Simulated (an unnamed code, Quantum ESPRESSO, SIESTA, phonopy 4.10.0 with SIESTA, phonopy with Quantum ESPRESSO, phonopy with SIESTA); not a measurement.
# CaSc (Pm-3m): converging finite-displacement phonons, part 2 of 2

Wanted: convergence of finite-displacement phonons of CaSc (Pm-3m).

Quantum ESPRESSO 7.5; DFT PBE, scalar-relativistic, plane waves, JTH PAW pseudopotentials (first level; the others are named where they enter).

So far, highest optical zone-centre mode (no LO-TO term) (cm⁻¹): step 5 (force constants by phonopy, Quantum ESPRESSO PBE (own cell)) 197; step 7 (from forces to phonons, cutoff 600 Ry) 216.

The structure was built from a prototype and need not be the compound's stable phase.

### 9. Forces on displaced atoms, cutoff 80 Ry

Level of this step: DFT PBE, numerical atomic orbitals (DZP), PseudoDojo norm-conserving pseudopotentials converted to PSML (SIESTA).

Contents of forces.py:

```python
import os
import numpy as np
from ase.io import read, write
from ase.units import Rydberg
from ase.calculators.siesta import Siesta
from ase.calculators.siesta.parameters import Species
from glob import glob

def calculator(label):
    return Siesta(label='siesta', directory=label, command='mpirun -n 2 siesta < PREFIX.fdf > PREFIX.out', xc='PBE', basis_set='DZP',
                  energy_shift=0.005 * Rydberg, mesh_cutoff=80 * Rydberg, spin='non-polarized', pseudo_path=os.path.abspath('pseudo'), symlink_pseudos=True,
                  species=[Species(symbol=e, basis_set='DZP', pseudopotential=e + '.psml') for e in ['Ca', 'Sc']],
                  fdf_arguments={'kgrid.MonkhorstPack': ['10 0 0 0.0', '0 10 0 0.0', '0 0 10 0.0'], 'SCF.DM.Tolerance': 1e-6, 'MaxSCFIterations': 200, 'SCF.MustConverge': True,
                                 'ElectronicTemperature': '0.1 eV', 'SCF.Mixer.Weight': 0.2, 'SCF.Mixer.History': 8, 'Diag.ParallelOverK': True})

forces = []
for name in sorted(glob('POSCAR-*')):
    atoms = read(name, format='vasp')
    atoms.calc = calculator(name.replace('POSCAR', 'disp'))
    forces.append(atoms.get_forces())
    print(name, 'energy', round(atoms.get_potential_energy(), 6), 'eV  largest force', round(float(abs(forces[-1]).max()), 5), 'eV/A', flush=True)
np.save('forces.npy', np.array(forces))
```

Contents of POSCAR:

```
Ca Sc
 1.0000000000000000
     3.9860198999999978    0.0000000000000000    0.0000000000000000
     0.0000000000000000    3.9860198999999978    0.0000000000000000
     0.0000000000000000    0.0000000000000000    3.9860198999999978
 Ca  Sc 
   1   1
Direct
  0.0000000000000000  0.0000000000000000  0.0000000000000000
  0.5000000000000000  0.5000000000000000  0.5000000000000000
```

Contents of displace.py:

```python
import phonopy
from phonopy.interface.calculator import read_crystal_structure, write_supercells_with_displacements

cell, info = read_crystal_structure('POSCAR', interface_mode='vasp')
ph = phonopy.Phonopy(cell, supercell_matrix=[1, 1, 1], primitive_matrix='P')
ph.generate_displacements(distance=0.02)
write_supercells_with_displacements('vasp', ph.supercell, ph.supercells_with_displacements)
ph.save('phonopy_disp.yaml')
print(len(ph.supercells_with_displacements), 'displaced supercells of', len(ph.supercell), 'atoms')
```

Started as:

```console
> python displace.py
> python forces.py
```

The log of the run:

```text
POSCAR-001 energy -2367.713468 eV  largest force 0.07269 eV/A
POSCAR-002 energy -2367.714047 eV  largest force 0.07266 eV/A
```

The largest force component is 0.073 eV/Å. The forces don't sum to zero: up to 0.091 eV/Å is left over, a ripple of the grid that the frequencies inherit.

### 10. Force constants by phonopy, cutoff 80 Ry

Contents of phonons.py:

```python
import numpy as np
import phonopy

ph = phonopy.load('phonopy_disp.yaml', produce_fc=False, is_nac=False)
f = np.load('forces.npy')
ph.forces = f - f.mean(axis=1, keepdims=True)
ph.produce_force_constants()
ph.symmetrize_force_constants()
ph.run_qpoints([[0, 0, 0]])
print('THz', np.round(ph.qpoints.frequencies[0], 3))
ph.set_irreps([0, 0, 0], degeneracy_tolerance=0.05)
ph.show_irreps()
```

Started as:

```console
> python phonons.py
```

The log of the run:

```text
THz [0.    0.    0.    4.809 4.809 4.809]

-------------------------------
  Irreducible representations
-------------------------------
q-point: [0. 0. 0.]
Point group: m-3m
Point group at q-point: m-3m

Original rotation matrices:

     1         2         3         4         5         6
 --------  --------  --------  --------  --------  --------
  1  0  0  -1  0  0   0 -1  0   0  1  0  -1  0  0   1  0  0
  0  1  0   0 -1  0   1  0  0  -1  0  0   0 -1  0   0  1  0
  0  0  1   0  0 -1   0  0  1   0  0 -1   0  0  1   0  0 -1

     7         8         9        10        11        12
 --------  --------  --------  --------  --------  --------
[...]
13        14        15        16        17        18
 --------  --------  --------  --------  --------  --------
[...]
37        38        39        40        41        42
[...]
43        44        45        46        47        48
[...]
Transformation matrix:

 1.000  0.000  0.000
 0.000  1.000  0.000
 0.000  0.000  1.000

Rotation matrices after transformation matrix:

[...]
C4        S4       C4^2       sgh       C2        sgd
[...]
C4^2       sgh       C2        sgd       C3        S6
[...]
C2        sgd       C3        S6        C4        S4
[...]
C3        S6        C2        sgd       C3        S6
[...]
C4        S4        C3        S6        C4        S4
[...]
C3        S6        C2        sgd       C3        S6
 --------  --------  --------  --------  --------  --------
[...]
C2        sgd       C3        S6        C4        S4
 --------  --------  --------  --------  --------  --------
[...]
0  0 -1   0  0  1   0  0 -1   0  0  1   0  0 -1   0  0  1
  0 -1  0   0  1  0  -1  0  0   1  0  0   0  1  0   0 -1  0

Character table:

  1 (   0.000): T1u
    ( 3,   0.0) ( 3, 180.0) ( 1,   0.0) ( 1, 180.0) ( 1, 180.0) ( 1,   0.0)
    ( 1,   0.0) ( 1, 180.0) ( 1, 180.0) ( 1,   0.0) ( 1, 180.0) ( 1,   0.0)
    ( 1, 180.0) ( 1,   0.0) ( 1, 180.0) ( 1,   0.0) ( 0,   0.0) ( 0,   0.0)
[...]
4 (   4.809): T1u
[...]
( 0,   0.0) ( 0,   0.0) ( 1, 180.0) ( 1,   0.0) ( 0,   0.0) ( 0,   0.0)
    ( 1, 180.0) ( 1,   0.0) ( 0,   0.0) ( 0,   0.0) ( 1,   0.0) ( 1, 180.0)
```

The highest optical mode goes from 197 cm⁻¹ in the first run to 160 cm⁻¹ in the same cell.

### 11. Side by side: Quantum ESPRESSO PBE JTH PAW 40 (own cell) and SIESTA PBE DZP, grid 80 Ry

Worked out from the results:

```yaml
root_mean_square_difference: 36.55 cm⁻¹
largest_difference: 36.55 cm⁻¹
```

Optical modes, paired by symmetry label. Frequencies side by side, by row:

| q (reciprocal lattice) | mode | Quantum ESPRESSO PBE JTH PAW 40 (own cell) (cm⁻¹) | SIESTA PBE DZP, grid 80 Ry (cm⁻¹) |
| --- | --- | --- | --- |
| 0 0 0 | 4 | 196.9 | 160.4 |
| 0 0 0 | 5 | 196.9 | 160.4 |
| 0 0 0 | 6 | 196.9 | 160.4 |

The largest difference on the solved modes is 36.5 cm⁻¹, 19 % of the first level's highest frequency, on a mode that goes from 197 to 160 cm⁻¹.

### 12. Displaced cells, cutoff 150 Ry

forces.py: that of step 9 with these lines changed.

```diff
@@ -10,3 +10,3 @@
     return Siesta(label='siesta', directory=label, command='mpirun -n 2 siesta < PREFIX.fdf > PREFIX.out', xc='PBE', basis_set='DZP',
-                  energy_shift=0.005 * Rydberg, mesh_cutoff=80 * Rydberg, spin='non-polarized', pseudo_path=os.path.abspath('pseudo'), symlink_pseudos=True,
+                  energy_shift=0.005 * Rydberg, mesh_cutoff=150 * Rydberg, spin='non-polarized', pseudo_path=os.path.abspath('pseudo'), symlink_pseudos=True,
                   species=[Species(symbol=e, basis_set='DZP', pseudopotential=e + '.psml') for e in ['Ca', 'Sc']],
```

POSCAR is that of step 9.

displace.py is that of step 9.

Started as:

```console
> python displace.py
> python forces.py
```

The log of the run:

```text
POSCAR-001 energy -2367.7308 eV  largest force 0.07936 eV/A
POSCAR-002 energy -2367.731056 eV  largest force 0.07278 eV/A
```

The largest force components lie between 0.073 and 0.079 eV/Å. The forces don't sum to zero: up to 0.018 eV/Å is left over, a ripple of the grid that the frequencies inherit.

### 13. From forces to phonons, cutoff 150 Ry

phonons.py is that of step 10.

Started as:

```console
> python phonons.py
```

The log of the run:

```text
THz [-0.     0.     0.     6.345  6.345  6.345]

-------------------------------
  Irreducible representations
-------------------------------
q-point: [0. 0. 0.]
Point group: m-3m
Point group at q-point: m-3m

Original rotation matrices:

     1         2         3         4         5         6
 --------  --------  --------  --------  --------  --------
  1  0  0  -1  0  0   0 -1  0   0  1  0  -1  0  0   1  0  0
  0  1  0   0 -1  0   1  0  0  -1  0  0   0 -1  0   0  1  0
  0  0  1   0  0 -1   0  0  1   0  0 -1   0  0  1   0  0 -1

     7         8         9        10        11        12
 --------  --------  --------  --------  --------  --------
[...]
13        14        15        16        17        18
 --------  --------  --------  --------  --------  --------
[...]
37        38        39        40        41        42
[...]
43        44        45        46        47        48
[...]
Transformation matrix:

 1.000  0.000  0.000
 0.000  1.000  0.000
 0.000  0.000  1.000

[...]
C4        S4       C4^2       sgh       C2        sgd
[...]
C4^2       sgh       C2        sgd       C3        S6
[...]
C2        sgd       C3        S6        C4        S4
[...]
C3        S6        C2        sgd       C3        S6
[...]
C4        S4        C3        S6        C4        S4
[...]
C3        S6        C2        sgd       C3        S6
 --------  --------  --------  --------  --------  --------
[...]
C2        sgd       C3        S6        C4        S4
 --------  --------  --------  --------  --------  --------
[...]
0  0 -1   0  0  1   0  0 -1   0  0  1   0  0 -1   0  0  1
  0 -1  0   0  1  0  -1  0  0   1  0  0   0  1  0   0 -1  0

Character table:

  1 (  -0.000): T1u
    ( 3,   0.0) ( 3, 180.0) ( 1,   0.0) ( 1, 180.0) ( 1, 180.0) ( 1,   0.0)
    ( 1,   0.0) ( 1, 180.0) ( 1, 180.0) ( 1,   0.0) ( 1, 180.0) ( 1,   0.0)
    ( 1, 180.0) ( 1,   0.0) ( 1, 180.0) ( 1,   0.0) ( 0,   0.0) ( 0,   0.0)
[...]
4 (   6.345): T1u
[...]
( 0,   0.0) ( 0,   0.0) ( 1, 180.0) ( 1,   0.0) ( 0,   0.0) ( 0,   0.0)
    ( 1, 180.0) ( 1,   0.0) ( 0,   0.0) ( 0,   0.0) ( 1,   0.0) ( 1, 180.0)
```

The highest optical mode goes from 197 cm⁻¹ in the first run to 212 cm⁻¹ in the same cell.

### 14. The two compared: Quantum ESPRESSO PBE JTH PAW 40 (own cell) and SIESTA PBE DZP, grid 150 Ry

Numbers from this step:

| Quantity | Value |
| --- | --- |
| root-mean-square difference | 14.7 cm⁻¹ |
| largest difference | 14.7 cm⁻¹ |

Optical modes, paired by symmetry label. Frequencies side by side, by row:

| q (reciprocal lattice) | mode | Quantum ESPRESSO PBE JTH PAW 40 (own cell) (cm⁻¹) | SIESTA PBE DZP, grid 150 Ry (cm⁻¹) |
| --- | --- | --- | --- |
| 0 0 0 | 4 | 196.9 | 211.7 |
| 0 0 0 | 5 | 196.9 | 211.7 |
| 0 0 0 | 6 | 196.9 | 211.7 |

The largest difference on the solved modes is 14.7 cm⁻¹, 7.5 % of the first level's highest frequency, on a mode that goes from 197 to 212 cm⁻¹.

### 15. Forces on displaced atoms, cutoff 250 Ry

forces.py: that of step 12 with these lines changed.

```diff
@@ -10,3 +10,3 @@
     return Siesta(label='siesta', directory=label, command='mpirun -n 2 siesta < PREFIX.fdf > PREFIX.out', xc='PBE', basis_set='DZP',
-                  energy_shift=0.005 * Rydberg, mesh_cutoff=150 * Rydberg, spin='non-polarized', pseudo_path=os.path.abspath('pseudo'), symlink_pseudos=True,
+                  energy_shift=0.005 * Rydberg, mesh_cutoff=250 * Rydberg, spin='non-polarized', pseudo_path=os.path.abspath('pseudo'), symlink_pseudos=True,
                   species=[Species(symbol=e, basis_set='DZP', pseudopotential=e + '.psml') for e in ['Ca', 'Sc']],
```

POSCAR is that of step 12.

displace.py is that of step 12.

Started as:

```console
> python displace.py
> python forces.py
```

The log of the run:

```text
POSCAR-001 energy -2367.736544 eV  largest force 0.07286 eV/A
POSCAR-002 energy -2367.736563 eV  largest force 0.07278 eV/A
```

The largest force component is 0.073 eV/Å.

### 16. From forces to phonons, cutoff 250 Ry

phonons.py is that of step 13.

Started as:

```console
> python phonons.py
```

The log of the run:

```text
THz [0.    0.    0.    6.466 6.466 6.466]

-------------------------------
  Irreducible representations
-------------------------------
q-point: [0. 0. 0.]
Point group: m-3m
Point group at q-point: m-3m

Original rotation matrices:

     1         2         3         4         5         6
 --------  --------  --------  --------  --------  --------
  1  0  0  -1  0  0   0 -1  0   0  1  0  -1  0  0   1  0  0
  0  1  0   0 -1  0   1  0  0  -1  0  0   0 -1  0   0  1  0
  0  0  1   0  0 -1   0  0  1   0  0 -1   0  0  1   0  0 -1

     7         8         9        10        11        12
 --------  --------  --------  --------  --------  --------
[...]
13        14        15        16        17        18
 --------  --------  --------  --------  --------  --------
[...]
37        38        39        40        41        42
[...]
43        44        45        46        47        48
[...]
Transformation matrix:

 1.000  0.000  0.000
 0.000  1.000  0.000
 0.000  0.000  1.000

Rotation matrices after transformation matrix:

[...]
C4        S4       C4^2       sgh       C2        sgd
[...]
C4^2       sgh       C2        sgd       C3        S6
[...]
C2        sgd       C3        S6        C4        S4
[...]
C3        S6        C2        sgd       C3        S6
[...]
C4        S4        C3        S6        C4        S4
[...]
C3        S6        C2        sgd       C3        S6
 --------  --------  --------  --------  --------  --------
[...]
C2        sgd       C3        S6        C4        S4
 --------  --------  --------  --------  --------  --------
[...]
0  0 -1   0  0  1   0  0 -1   0  0  1   0  0 -1   0  0  1
  0 -1  0   0  1  0  -1  0  0   1  0  0   0  1  0   0 -1  0

Character table:

  1 (   0.000): T1u
    ( 3,   0.0) ( 3, 180.0) ( 1,   0.0) ( 1, 180.0) ( 1, 180.0) ( 1,   0.0)
    ( 1,   0.0) ( 1, 180.0) ( 1, 180.0) ( 1,   0.0) ( 1, 180.0) ( 1,   0.0)
    ( 1, 180.0) ( 1,   0.0) ( 1, 180.0) ( 1,   0.0) ( 0,   0.0) ( 0,   0.0)
[...]
4 (   6.466): T1u
[...]
( 0,   0.0) ( 0,   0.0) ( 1, 180.0) ( 1,   0.0) ( 0,   0.0) ( 0,   0.0)
    ( 1, 180.0) ( 1,   0.0) ( 0,   0.0) ( 0,   0.0) ( 1,   0.0) ( 1, 180.0)
```

The highest optical mode goes from 197 cm⁻¹ in the first run to 216 cm⁻¹ in the same cell.

### 17. Side by side: Quantum ESPRESSO PBE JTH PAW 40 (own cell) and SIESTA PBE DZP, grid 250 Ry

Worked out from the results:

| Quantity | Value |
| --- | --- |
| root-mean-square difference | 18.74 cm⁻¹ |
| largest difference | 18.74 cm⁻¹ |

Optical modes, paired by symmetry label. Frequencies side by side, by row:

| q (reciprocal lattice) | mode | Quantum ESPRESSO PBE JTH PAW 40 (own cell) (cm⁻¹) | SIESTA PBE DZP, grid 250 Ry (cm⁻¹) |
| --- | --- | --- | --- |
| 0 0 0 | 4 | 196.9 | 215.7 |
| 0 0 0 | 5 | 196.9 | 215.7 |
| 0 0 0 | 6 | 196.9 | 215.7 |

The largest difference on the solved modes is 18.7 cm⁻¹, 9.5 % of the first level's highest frequency, on a mode that goes from 197 to 216 cm⁻¹.

### 18. Displaced cells, cutoff 400 Ry

forces.py: that of step 15 with these lines changed.

```diff
@@ -10,3 +10,3 @@
     return Siesta(label='siesta', directory=label, command='mpirun -n 2 siesta < PREFIX.fdf > PREFIX.out', xc='PBE', basis_set='DZP',
-                  energy_shift=0.005 * Rydberg, mesh_cutoff=250 * Rydberg, spin='non-polarized', pseudo_path=os.path.abspath('pseudo'), symlink_pseudos=True,
+                  energy_shift=0.005 * Rydberg, mesh_cutoff=400 * Rydberg, spin='non-polarized', pseudo_path=os.path.abspath('pseudo'), symlink_pseudos=True,
                   species=[Species(symbol=e, basis_set='DZP', pseudopotential=e + '.psml') for e in ['Ca', 'Sc']],
```

POSCAR is that of step 15.

displace.py is that of step 15.

Started as:

```console
> python displace.py
> python forces.py
```

The log of the run:

```text
POSCAR-001 energy -2367.737473 eV  largest force 0.07278 eV/A
POSCAR-002 energy -2367.737486 eV  largest force 0.07277 eV/A
```

The largest force component is 0.073 eV/Å.

### 19. From forces to phonons, cutoff 400 Ry

phonons.py is that of step 16.

Started as:

```console
> python phonons.py
```

The log of the run:

```text
THz [-0.    -0.     0.     6.461  6.461  6.461]

-------------------------------
  Irreducible representations
-------------------------------
q-point: [0. 0. 0.]
Point group: m-3m
Point group at q-point: m-3m

Original rotation matrices:

     1         2         3         4         5         6
 --------  --------  --------  --------  --------  --------
  1  0  0  -1  0  0   0 -1  0   0  1  0  -1  0  0   1  0  0
  0  1  0   0 -1  0   1  0  0  -1  0  0   0 -1  0   0  1  0
  0  0  1   0  0 -1   0  0  1   0  0 -1   0  0  1   0  0 -1

     7         8         9        10        11        12
 --------  --------  --------  --------  --------  --------
[...]
13        14        15        16        17        18
 --------  --------  --------  --------  --------  --------
[...]
37        38        39        40        41        42
[...]
43        44        45        46        47        48
[...]
Transformation matrix:

 1.000  0.000  0.000
 0.000  1.000  0.000
 0.000  0.000  1.000

[...]
C4        S4       C4^2       sgh       C2        sgd
[...]
C4^2       sgh       C2        sgd       C3        S6
[...]
C2        sgd       C3        S6        C4        S4
[...]
C3        S6        C2        sgd       C3        S6
[...]
C4        S4        C3        S6        C4        S4
[...]
C3        S6        C2        sgd       C3        S6
 --------  --------  --------  --------  --------  --------
[...]
C2        sgd       C3        S6        C4        S4
 --------  --------  --------  --------  --------  --------
[...]
0  0 -1   0  0  1   0  0 -1   0  0  1   0  0 -1   0  0  1
  0 -1  0   0  1  0  -1  0  0   1  0  0   0  1  0   0 -1  0

Character table:

  1 (  -0.000): T1u
    ( 3,   0.0) ( 3, 180.0) ( 1,   0.0) ( 1, 180.0) ( 1, 180.0) ( 1,   0.0)
    ( 1,   0.0) ( 1, 180.0) ( 1, 180.0) ( 1,   0.0) ( 1, 180.0) ( 1,   0.0)
    ( 1, 180.0) ( 1,   0.0) ( 1, 180.0) ( 1,   0.0) ( 0,   0.0) ( 0,   0.0)
[...]
4 (   6.461): T1u
[...]
( 0,   0.0) ( 0,   0.0) ( 1, 180.0) ( 1,   0.0) ( 0,   0.0) ( 0,   0.0)
    ( 1, 180.0) ( 1,   0.0) ( 0,   0.0) ( 0,   0.0) ( 1,   0.0) ( 1, 180.0)
```

The highest optical mode goes from 197 cm⁻¹ in the first run to 216 cm⁻¹ in the same cell.

### 20. Side by side: Quantum ESPRESSO PBE JTH PAW 40 (own cell) and SIESTA PBE DZP, grid 400 Ry

Numbers from this step:

```yaml
root_mean_square_difference: 18.58 cm⁻¹
largest_difference: 18.58 cm⁻¹
```

Optical modes, paired by symmetry label. Frequencies side by side, by row:

| q (reciprocal lattice) | mode | Quantum ESPRESSO PBE JTH PAW 40 (own cell) (cm⁻¹) | SIESTA PBE DZP, grid 400 Ry (cm⁻¹) |
| --- | --- | --- | --- |
| 0 0 0 | 4 | 196.9 | 215.5 |
| 0 0 0 | 5 | 196.9 | 215.5 |
| 0 0 0 | 6 | 196.9 | 215.5 |

The largest difference on the solved modes is 18.6 cm⁻¹, 9.4 % of the first level's highest frequency, on a mode that goes from 197 to 216 cm⁻¹.

### 21. The ladder

Results are set side by side.

Optical modes at the zone centre, no LO-TO term. Levels:

| level | volume (Å³/atom) | highest (cm⁻¹) | median (cm⁻¹) | lowest optical (cm⁻¹) | imaginary modes |
| --- | --- | --- | --- | --- | --- |
| Quantum ESPRESSO PBE JTH PAW 40 (own cell) | 31.67 | 196.9 | 196.9 | 196.9 | 0 |
| SIESTA PBE DZP, grid 600 Ry | 31.67 | 216.2 | 216.2 | 216.2 | 0 |
| SIESTA PBE DZP, grid 80 Ry | 31.67 | 160.4 | 160.4 | 160.4 | 0 |
| SIESTA PBE DZP, grid 150 Ry | 31.67 | 211.7 | 211.7 | 211.7 | 0 |
| SIESTA PBE DZP, grid 250 Ry | 31.67 | 215.7 | 215.7 | 215.7 | 0 |
| SIESTA PBE DZP, grid 400 Ry | 31.67 | 215.5 | 215.5 | 215.5 | 0 |

The highest mode spans 160.4 to 216.2 cm⁻¹ over the rows.

### 22. Summary of results

```json
{
  "space group after relaxation": "Pm-3m",
  "highest and lowest optical mode, Quantum ESPRESSO PBE JTH PAW 40 (own cell)": "197 and 197 cm⁻¹",
  "highest and lowest optical mode, SIESTA PBE DZP, grid 600 Ry": "216 and 216 cm⁻¹",
  "highest and lowest optical mode, SIESTA PBE DZP, grid 80 Ry": "160 and 160 cm⁻¹",
  "highest and lowest optical mode, SIESTA PBE DZP, grid 150 Ry": "212 and 212 cm⁻¹",
  "highest and lowest optical mode, SIESTA PBE DZP, grid 250 Ry": "216 and 216 cm⁻¹",
  "highest and lowest optical mode, SIESTA PBE DZP, grid 400 Ry": "216 and 216 cm⁻¹",
  "highest optical zone-centre mode (no LO-TO term) (first level)": "196.9 cm⁻¹"
}
```

**Reading.** Beside grid 600 Ry, grid 250 Ry and grid 400 Ry hold all modes within the tolerance of 2 cm⁻¹, while grid 80 Ry moves one by 55.8 cm⁻¹. Against the plane-wave reference grid 600 Ry misses by 9.8 % of its highest frequency (root mean square), an offset that the series doesn't resolve (program, basis, potentials). With Quantum ESPRESSO PBE the optical modes of CaSc at the zone centre lie at 197 cm⁻¹, so it is stable at Γ. No row of the table has an imaginary mode at the zone centre; other wavevectors were not solved. All members share one cell. These are harmonic frequencies at zero temperature: anharmonic shifts and linewidths and thermal expansion are left out. In a metal the frequencies hang on the k mesh and the smearing, most of all near Kohn anomalies. The runs are without spin polarisation, although the cell has an odd electron count or an open d or f shell, so a magnetic state was not tested. The structure is a hypothetical one, built on a prototype. The electrons are smeared by 0.1 eV in the forces, which acts like an electron temperature; in a metal or semimetal, modes can move by several per cent with it and with the k mesh.

[Host names and launcher messages were left out of these logs when they were recorded.]

[Logs are printed without paths, hosts, clocks, repeated set-up lines and the standing remarks that a program may print on its own settings, such as how far it seeks lower states.]

[Hosts, paths, dates, database ids (printed as entryN), source tags and the programs' standing remarks are cut or masked in the printed files.]
